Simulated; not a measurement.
# GaN/AlN: band offsets and transmission through a thin layer

Is the second crystal in GaN/AlN a barrier for electrons, for holes, or both? The lead is GaN wurtzite(0001) and the layer set into it AlN wurtzite(0001), on a common net of side 3.22 Å (+0.0 % and +2.9 % against typed lattice constants near PBE's). Layer spacings come from each crystal relaxed along the normal on that net, and the joins take the mean spacing. The first steps treat the bulk crystals alone.

Main program and level: unnamed code; PBE DFT, plane waves, PAW files, in the first sound run; inputs show where later runs differ.

## (1) Starting point

The structure is hexagonal, space group P6_3mc (No. 186). The conventional cell has a = 3.220 Å, b = 3.220 Å, c = 5.240 Å, α = 90.00°, β = 90.00°, γ = 120.00°. Nearest to Ga lie 4 N at 1.97 to 1.98 Å. N has 4 Ga at 1.97 to 1.98 Å nearest. Farther neighbours and most contacts between anions are not listed.

## (2) Relaxing along the normal, strain 0, crystal GaN wurtzite(0001)

The crystal is held to the common net and relaxed along the normal.

input.yaml

```yaml
crystal:
  lattice:
    - [3.22, 0.0, 0.0]
    - [-1.61, 2.7886018002, 0.0]
    - [0.0, 0.0, 5.24]
  atoms:
    - { symbol: Ga, position: [0.3333333333, 0.6666666667, 0.0] }
    - { symbol: "N", position: [0.3333333333, 0.6666666667, 0.377] }
    - { symbol: Ga, position: [0.6666666667, 0.3333333333, 0.5] }
    - { symbol: "N", position: [0.6666666667, 0.3333333333, 0.877] }
kpoints:
  mp_grid: { grid: [8, 8, 4] }
scf:
  occupations: { method: fixed }
  max_iter: 120
hamiltonian:
  xc: pbe
output: {}
relax:
  f_tol: 0.01
  max_steps: 40
  cell: { fix: [a, b, angles] }
```

Command:

```console
$ dft run input.yaml --threads 4 --pin off --max-ram 8192MiB --backend cpu --events-out ev --progress --plain --runs-dir out
```

Numbers of over 12 decimals in the logs are rounded to 6 here.

The log of the run:

```text
Engine: dft, aarch64-unknown-linux-gnu
Pseudopotentials: kind: paw
Pseudopotential: Ga, paw, valence charge 13, recommended cutoff 420 eV (normal), Ga.paw
Pseudopotential: N, paw, valence charge 5, recommended cutoff 420 eV (normal), N.paw
Functional definition: PBE
  parameter kappa = 0.804
  parameter beta = 0.066725
  exchange = pbe_x(kappa = kappa, mu = beta*pi^2/3)
  correlation = pbe_c(beta = beta)
Crystal: 4 atoms, lattice volume = 47.052 Å³
Basis set: ecut = 420 eV, 941 PW (Γ), exchange–correlation on 48×48×72 points (8 copies of the dense FFT grid, shifted against one another)
Bands: 22, of which v1, the nominal top of the filled ones, is band 18 counted from 1 (17 counted from 0)
Symmetry: 12 space group operations
Space group: P63mc (ITA 186), of the structure as read, at distance tolerance 3.6e-5 Å
k-points: 30 of 256 (time reversal used)
Non-local potential: Ga, projectors of the file, l = 0: 2, l = 1: 2, l = 2: 3, l = 3: 1
Non-local potential: N, projectors of the file, l = 0: 2, l = 1: 2, l = 2: 1
PAW form: soft (Blöchl's): semilocal exchange-correlation on the pseudo side does not see the compensation charge
PAW one-centre angular grid: Ga, 590 points (default); XC on 64 Gauss nodes
PAW one-centre angular grid: N, 110 points (default); XC on 64 Gauss nodes
Initial density: superposition of atomic densities (neutral atoms: chi_scale 0, normalization atom), corrected by the library's trained network
Initial wavefunctions: pseudopotential atomic-orbital guess
Functional: x = pbe(κ = 0.804, μ = 0.219515), c = pbe(β = 0.066725)
SCF iter   1: F=—  HF=-8335.836148 eV  |F-HF|=—  |Δ(HF+E_count)|=         —  Δρ=8.64e-4  dr2=2.34e-4  ethr=1.77e-3  ⟨swp⟩=4.1  Hψ=2306  notcnv=0  defer=19
preconditioner: auto → Resta (q_TF=auto, 2.609 Å⁻¹)  ε∞=4.9  [insulator: Δε(μ)=1.705 eV  Ē_g=16.376 eV  n_scr=22 (ndim 8)  ℏωp=32.5 eV  f_vac=0.011  ε∞_Penn≈4.9]
SCF iter   2: F=—  HF=-8335.836661 eV  |F-HF|=—  |Δ(HF+E_count)|=   5.12e-4  Δρ=3.93e-4  dr2=2.96e-5  ethr=6.50e-7  ⟨swp⟩=2.1  Hψ=1503  notcnv=0  defer=60
SCF iter   3: F=—  HF=-8335.836773 eV  |F-HF|=—  |Δ(HF+E_count)|=   1.12e-4  Δρ=1.90e-4  dr2=7.98e-6  ethr=8.22e-8  ⟨swp⟩=2.0  Hψ=1155  notcnv=0  defer=12
SCF iter   4: F=—  HF=-8335.836803 eV  |F-HF|=—  |Δ(HF+E_count)|=   3.00e-5  Δρ=6.06e-5  dr2=1.31e-6  ethr=2.22e-8  ⟨swp⟩=2.0  Hψ=1178  notcnv=0  defer=58
SCF iter   5: F=—  HF=-8335.836806 eV  |F-HF|=—  |Δ(HF+E_count)|=   3.18e-6  Δρ=2.07e-5  dr2=1.11e-7  ethr=3.64e-9  ⟨swp⟩=2.0  Hψ=1198  notcnv=0  defer=59
SCF iter   6: F=-8335.836806 eV  HF=-8335.836806 eV  |F-HF|=2.30e-9  |Δ(HF+E_count)|=   2.87e-7  Δρ=4.98e-6  dr2=9.75e-9  ethr=2.78e-10  ⟨swp⟩=4.0  Hψ=2327  notcnv=0
SCF 1 converged in 6 iterations: F = -8335.836806 eV  dr2 = 9.75e-9
  greatest PAW one-centre occupation: 0.995 electrons in one spin orbital (limit 2), on the Ga atom at site 2 (counted from 0), in its partial waves of l = 2
relax step   1: F+E_penalty+E_count = -8335.83680639 eV  Δ(F+E_penalty+E_count) = +0.000e0 eV  max|allowed force component| = 5.794e-3 eV/Å  Δτ_max = 0.0000 Å  P = -0.077 GPa  Ω = 47.052 Å³  fix = [a, b, alpha, beta, gamma]  reactions: a -0.157, b -0.157 GPa  (6 SCF iters, dr2 threshold 1.00e-7 eV, accepted)
Crystal: 4 atoms, lattice volume = 47.064 Å³
Initial density: handed on by an earlier stage of this run
Initial wavefunctions: those handed on with the density
iter 1 solved again at ethr=4.86e-9 eV; its pass at ethr=3.10e-3 eV (dr2=1.75e-6 eV) is discarded
SCF iter   1: F=—  HF=-8335.836771 eV  |F-HF|=—  |Δ(HF+E_count)|=         —  Δρ=7.34e-5  dr2=1.80e-6  ethr=4.86e-9  ⟨swp⟩=2.1  Hψ=2983  notcnv=0
automatic band count: iteration 1 solves 21 bands in place of 22: the levels show a gap, and the empty bands left out lie too high to hold charge; the band table lists the bands solved (type scf.n_extra_bands for more)
preconditioner: auto → Resta (q_TF=auto, 2.609 Å⁻¹)  ε∞=5.2  [insulator: Δε(μ)=1.709 eV  Ē_g=15.878 eV  n_scr=22 (ndim 8)  ℏωp=32.5 eV  f_vac=0.012  ε∞_Penn≈5.2]
SCF iter   2: F=—  HF=-8335.836775 eV  |F-HF|=—  |Δ(HF+E_count)|=   3.50e-6  Δρ=2.97e-5  dr2=2.07e-7  ethr=4.86e-9  ⟨swp⟩=2.0  Hψ=807  notcnv=0
SCF iter   3: F=—  HF=-8335.836775 eV  |F-HF|=—  |Δ(HF+E_count)|=   2.23e-8  Δρ=1.16e-5  dr2=4.57e-8  ethr=5.74e-10  ⟨swp⟩=1.5  Hψ=826  notcnv=0
SCF iter   4: F=-8335.836775 eV  HF=-8335.836775 eV  |F-HF|=2.89e-9  |Δ(HF+E_count)|=   2.86e-9  Δρ=2.73e-6  dr2=3.32e-9  ethr=4.60e-11  ⟨swp⟩=4.0  Hψ=2361  notcnv=0
SCF 2 converged in 4 iterations: F = -8335.836775 eV  dr2 = 3.32e-9
relax step   2: F+E_penalty+E_count = -8335.83677480 eV  Δ(F+E_penalty+E_count) = +3.160e-5 eV  max|allowed force component| = 3.551e-3 eV/Å  Δτ_max = 0.0002 Å  P = -0.124 GPa  Ω = 47.064 Å³  energy of the carried Pulay correction = -3.861e-5 eV  fix = [a, b, alpha, beta, gamma]  reactions: a -0.185, b -0.185 GPa  (4 SCF iters, dr2 threshold 1.65e-8 eV, accepted)
Initial wavefunctions: pseudopotential atomic-orbital guess (no wavefunctions were taken with the density)
iter 1 solved again at ethr=2.15e-8 eV; its pass at ethr=3.10e-3 eV (dr2=7.75e-6 eV) is discarded
SCF iter   1: F=—  HF=-8335.836778 eV  |F-HF|=—  |Δ(HF+E_count)|=         —  Δρ=3.21e-6  dr2=3.29e-9  ethr=2.15e-8  ⟨swp⟩=3.1  Hψ=4310  notcnv=0  defer=60
preconditioner: auto → Resta (q_TF=auto, 2.609 Å⁻¹)  ε∞=4.9  [insulator: Δε(μ)=1.709 eV  Ē_g=16.378 eV  n_scr=22 (ndim 8)  ℏωp=32.5 eV  f_vac=0.012  ε∞_Penn≈4.9]
SCF iter   2: F=—  HF=-8335.836784 eV  |F-HF|=—  |Δ(HF+E_count)|=   6.74e-6  Δρ=1.76e-6  dr2=1.16e-9  ethr=9.13e-12  ⟨swp⟩=2.2  Hψ=1210  notcnv=0  defer=7
SCF iter   3: F=—  HF=-8335.836784 eV  |F-HF|=—  |Δ(HF+E_count)|=   2.47e-9  Δρ=1.03e-6  dr2=4.93e-10  ethr=3.22e-12  ⟨swp⟩=2.0  Hψ=1123  notcnv=0  defer=7
SCF iter   4: F=-8335.836784 eV  HF=-8335.836784 eV  |F-HF|=5.82e-11  |Δ(HF+E_count)|=  9.59e-10  Δρ=2.69e-7  dr2=1.35e-11  ethr=1.00e-12  ⟨swp⟩=3.0  Hψ=2679  notcnv=0
SCF 3 converged in 4 iterations: F = -8335.836784 eV  dr2 = 1.35e-11
relax step   3: F+E_penalty+E_count = -8335.83678427 eV  Δ(F+E_penalty+E_count) = -9.474e-6 eV  max|allowed force component| = 3.572e-3 eV/Å  Δτ_max = 0.0000 Å  P = -0.123 GPa  Ω = 47.064 Å³  fix = [a, b, alpha, beta, gamma]  reactions: a -0.184, b -0.184 GPa  stress off target by 5.48e-4 GPa on what of the cell is left free  SCF on the basis re-selected at this cell (its energy is not comparable with the rows above)  (4 SCF iters)
basis re-selected at this cell: Δ(F+E_penalty+E_count) = -9.474e-6 eV, ΔP = +0.001 GPa vs the last step (what re-selecting the basis moved, of the pressure what is left beyond the Pulay correction that the steps carried, after the strain that the cell walked since its last selection, with what the two solves' SCF thresholds leave and, on support functions, any second-order correction that the steps lacked; it is no m [...]
SCF converged after 4 iterations
Free energy (F): -8335.836784 eV
Harris-Foulkes:  -8335.836784 eV  (|F-HF|=5.82e-11)
Internal energy: -8335.836784 eV  (E = F + TS)
E sigma→0 (E₀):  -8335.836784 eV
Fermi energy:    9.249595 eV
--- Per-component energies (eV) ---
  E_band       = -24.407460
  E_kinetic    = 492.134608
  E_local      = -3950.774927  (includes V_loc(G=0)·N_el)
  E_nonlocal   = 948.671159
  E_hartree    = 1814.076355
  E_xc         = -256.781453
  E_vxc        = -267.197016  (∫ρ·V_xc dr)
  E_paw        = -4240.966249  (= ΣΔE_a)
  E_vpaw       = -875.394189  (= ΣTr[D̂ρ^β])
  E_aug_tail   = 0.000158  (compensation charges beyond the density's cutoff)
  E_ewald      = -3142.196435
  E_smearing   = -0.000000  (= −TS)
  E_closure    = 0.000000  (closes the sum)
  Σ components = -8335.836784   (vs F -8335.836784, Δ=0.00e0)
--- Forces (eV/Å), atoms counted from 1 ---
  atom   1  Ga     0.00000000    -0.00000000     0.00357302
  atom   2  N     -0.00000000    -0.00000000    -0.00357026
  atom   3  Ga    -0.00000000     0.00000000     0.00357302
  atom   4  N      0.00000000     0.00000000    -0.00357026
  max |Σ_I F_I| component: 5.52e-6 eV/Å
--- Stress (GPa, compression-positive) ---
       -0.183889      -0.000000       0.000000
       -0.000000      -0.183889       0.000000
        0.000000      -0.000000      -0.000548
  P = ⅓ Tr σ = -0.1228 GPa (-1.228 kbar)
--- Relaxed structure (2 steps of the walk, 2 accepted, 1 SCFs on fresh bases) ---
  F+E_penalty+E_count = -8335.83678427 eV   max|allowed force component| = 3.572e-3 eV/Å   (the final SCF, on the basis selected at the relaxed cell)
  cell:  # Å, volume = 47.0640 Å³
    - [3.220000, 0, 0]
    - [-1.610000, 2.788602, 0]
    - [0, 0, 5.241386]
  atoms:
    - { symbol: Ga, position: [0.333333, 0.666667, 3.997305221662624e-5] }
    - { symbol: N, position: [0.333333, 0.666667, 0.376960] }
    - { symbol: Ga, position: [0.666667, 0.333333, 0.500040] }
    - { symbol: N, position: [0.666667, 0.333333, 0.876960] }
```

The job ended after 1.6 s (4 threads of Arm Neoverse V2, shared host; peak memory 0.35 GiB).

Little changed from the start: no atom moved by 0.005 Å and no cell edge by 0.1 %.

Numbers from this step:

| Property | Result |
| --- | --- |
| free energy | -8335.8368 eV |
| Fermi energy | 9.250 eV |
| pressure | -0.1228 GPa |

## (3) The bulk crystal and its band edges, strain 0, crystal GaN wurtzite(0001)

The band edges of this cell are searched, off the mesh as well.

input.yaml

```yaml
crystal:
  lattice:
    - [3.22, 0.0, 0.0]
    - [-1.61, 2.7886018002, 0.0]
    - [0.0, 0.0, 5.2413860988]
  atoms:
    - { symbol: Ga, position: [0.3333333333, 0.6666666667, 3.99731e-05] }
    - { symbol: "N", position: [0.3333333333, 0.6666666667, 0.3769600269] }
    - { symbol: Ga, position: [0.6666666667, 0.3333333333, 0.5000399731] }
    - { symbol: "N", position: [0.6666666667, 0.3333333333, 0.8769600269] }
kpoints:
  mp_grid: { grid: [12, 12, 6] }
  band_path: { path: [VBM, CBM], npoints: 24 }
scf:
  occupations: { method: fixed }
  max_iter: 120
hamiltonian:
  xc: pbe
output:
  eigenvalues: true
checkpoint:
  write: GaN.run
  compress: false
  write_wavefunctions: false
```

The log of the run:

```text
[...]
Crystal: 4 atoms, lattice volume = 47.064 Å³
Basis set: ecut = 420 eV, 941 PW (Γ)
Bands: 22, of which v1, the nominal top of the filled ones, is band 18 counted from 1 (17 counted from 0)
Symmetry: 12 space group operations
[...]
k-points: 76 of 864 (time reversal used)
[...]
SCF iter   1: F=—  HF=-8335.836817 eV  |F-HF|=—  |Δ(HF+E_count)|=         —  Δρ=8.81e-4  dr2=2.52e-4  ethr=1.77e-3  ⟨swp⟩=4.2  Hψ=5851  notcnv=0  defer=60
[...]
SCF iter   6: F=-8335.837518 eV  HF=-8335.837518 eV  |F-HF|=3.36e-9  |Δ(HF+E_count)|=   2.90e-7  Δρ=4.45e-6  dr2=7.91e-9  ethr=2.78e-10  ⟨swp⟩=4.3  Hψ=5414  notcnv=0
SCF 1 converged in 6 iterations: F = -8335.837518 eV  dr2 = 7.91e-9
[...]
NSCF: frozen V_eff on 28 k-points
[...]
SCF converged after 6 iterations
Free energy (F): -8335.837518 eV
[...]
Internal energy: -8335.837518 eV  (E = F + TS)
E sigma→0 (E₀):  -8335.837518 eV
Fermi energy:    9.249139 eV
[...]
--- Band table (eV; the first three rows and the last of 76) ---
  k-point 0: bands = [... 14 lower, 8.2523, 9.2188, 9.2491, 9.2491, 10.9583, 13.3046, 18.2743, 18.9761]
  k-point 1: bands = [... 14 lower, 8.3160, 8.3916, 9.1796, 9.1796, 11.6648, 13.3595, 18.0834, 19.0102]
  k-point 2: bands = [... 14 lower, 8.4921, 8.4921, 8.9910, 8.9910, 12.6582, 13.4484, 17.6896, 18.1220]
  k-point 75: bands = [... 14 lower, 5.2170, 5.2170, 7.8375, 7.8375, 15.4804, 15.4804, 16.5028, 16.5028]
```

The job ended after 2.7 s (4 threads; peak memory 0.38 GiB).

Numbers from this step:

| Property | Result |
| --- | --- |
| free energy | -8335.8375 eV |
| Fermi energy | 9.249 eV |
| gap on the k-mesh | 1.709 eV |
| gap on path | 1.709 eV, by band count; negative where bands overlap |
| edge places on path | 0, 0 1/A along the path |

Levels at VBM (eV): -6.85, -1.00, -1.00, -0.03, 0.00, 0.00, 1.71, 4.06.

The searched edges give 1.71 eV, as on the mesh.

(Continued in part 2 of 4.)

[Logs are printed without paths, hosts, clocks, repeated set-up lines and the standing remarks that a program may print on its own settings, such as how far it seeks lower states.]

[Hosts, paths, dates, database ids (printed as entryN), source tags and the programs' standing remarks are cut or masked in the printed files.]
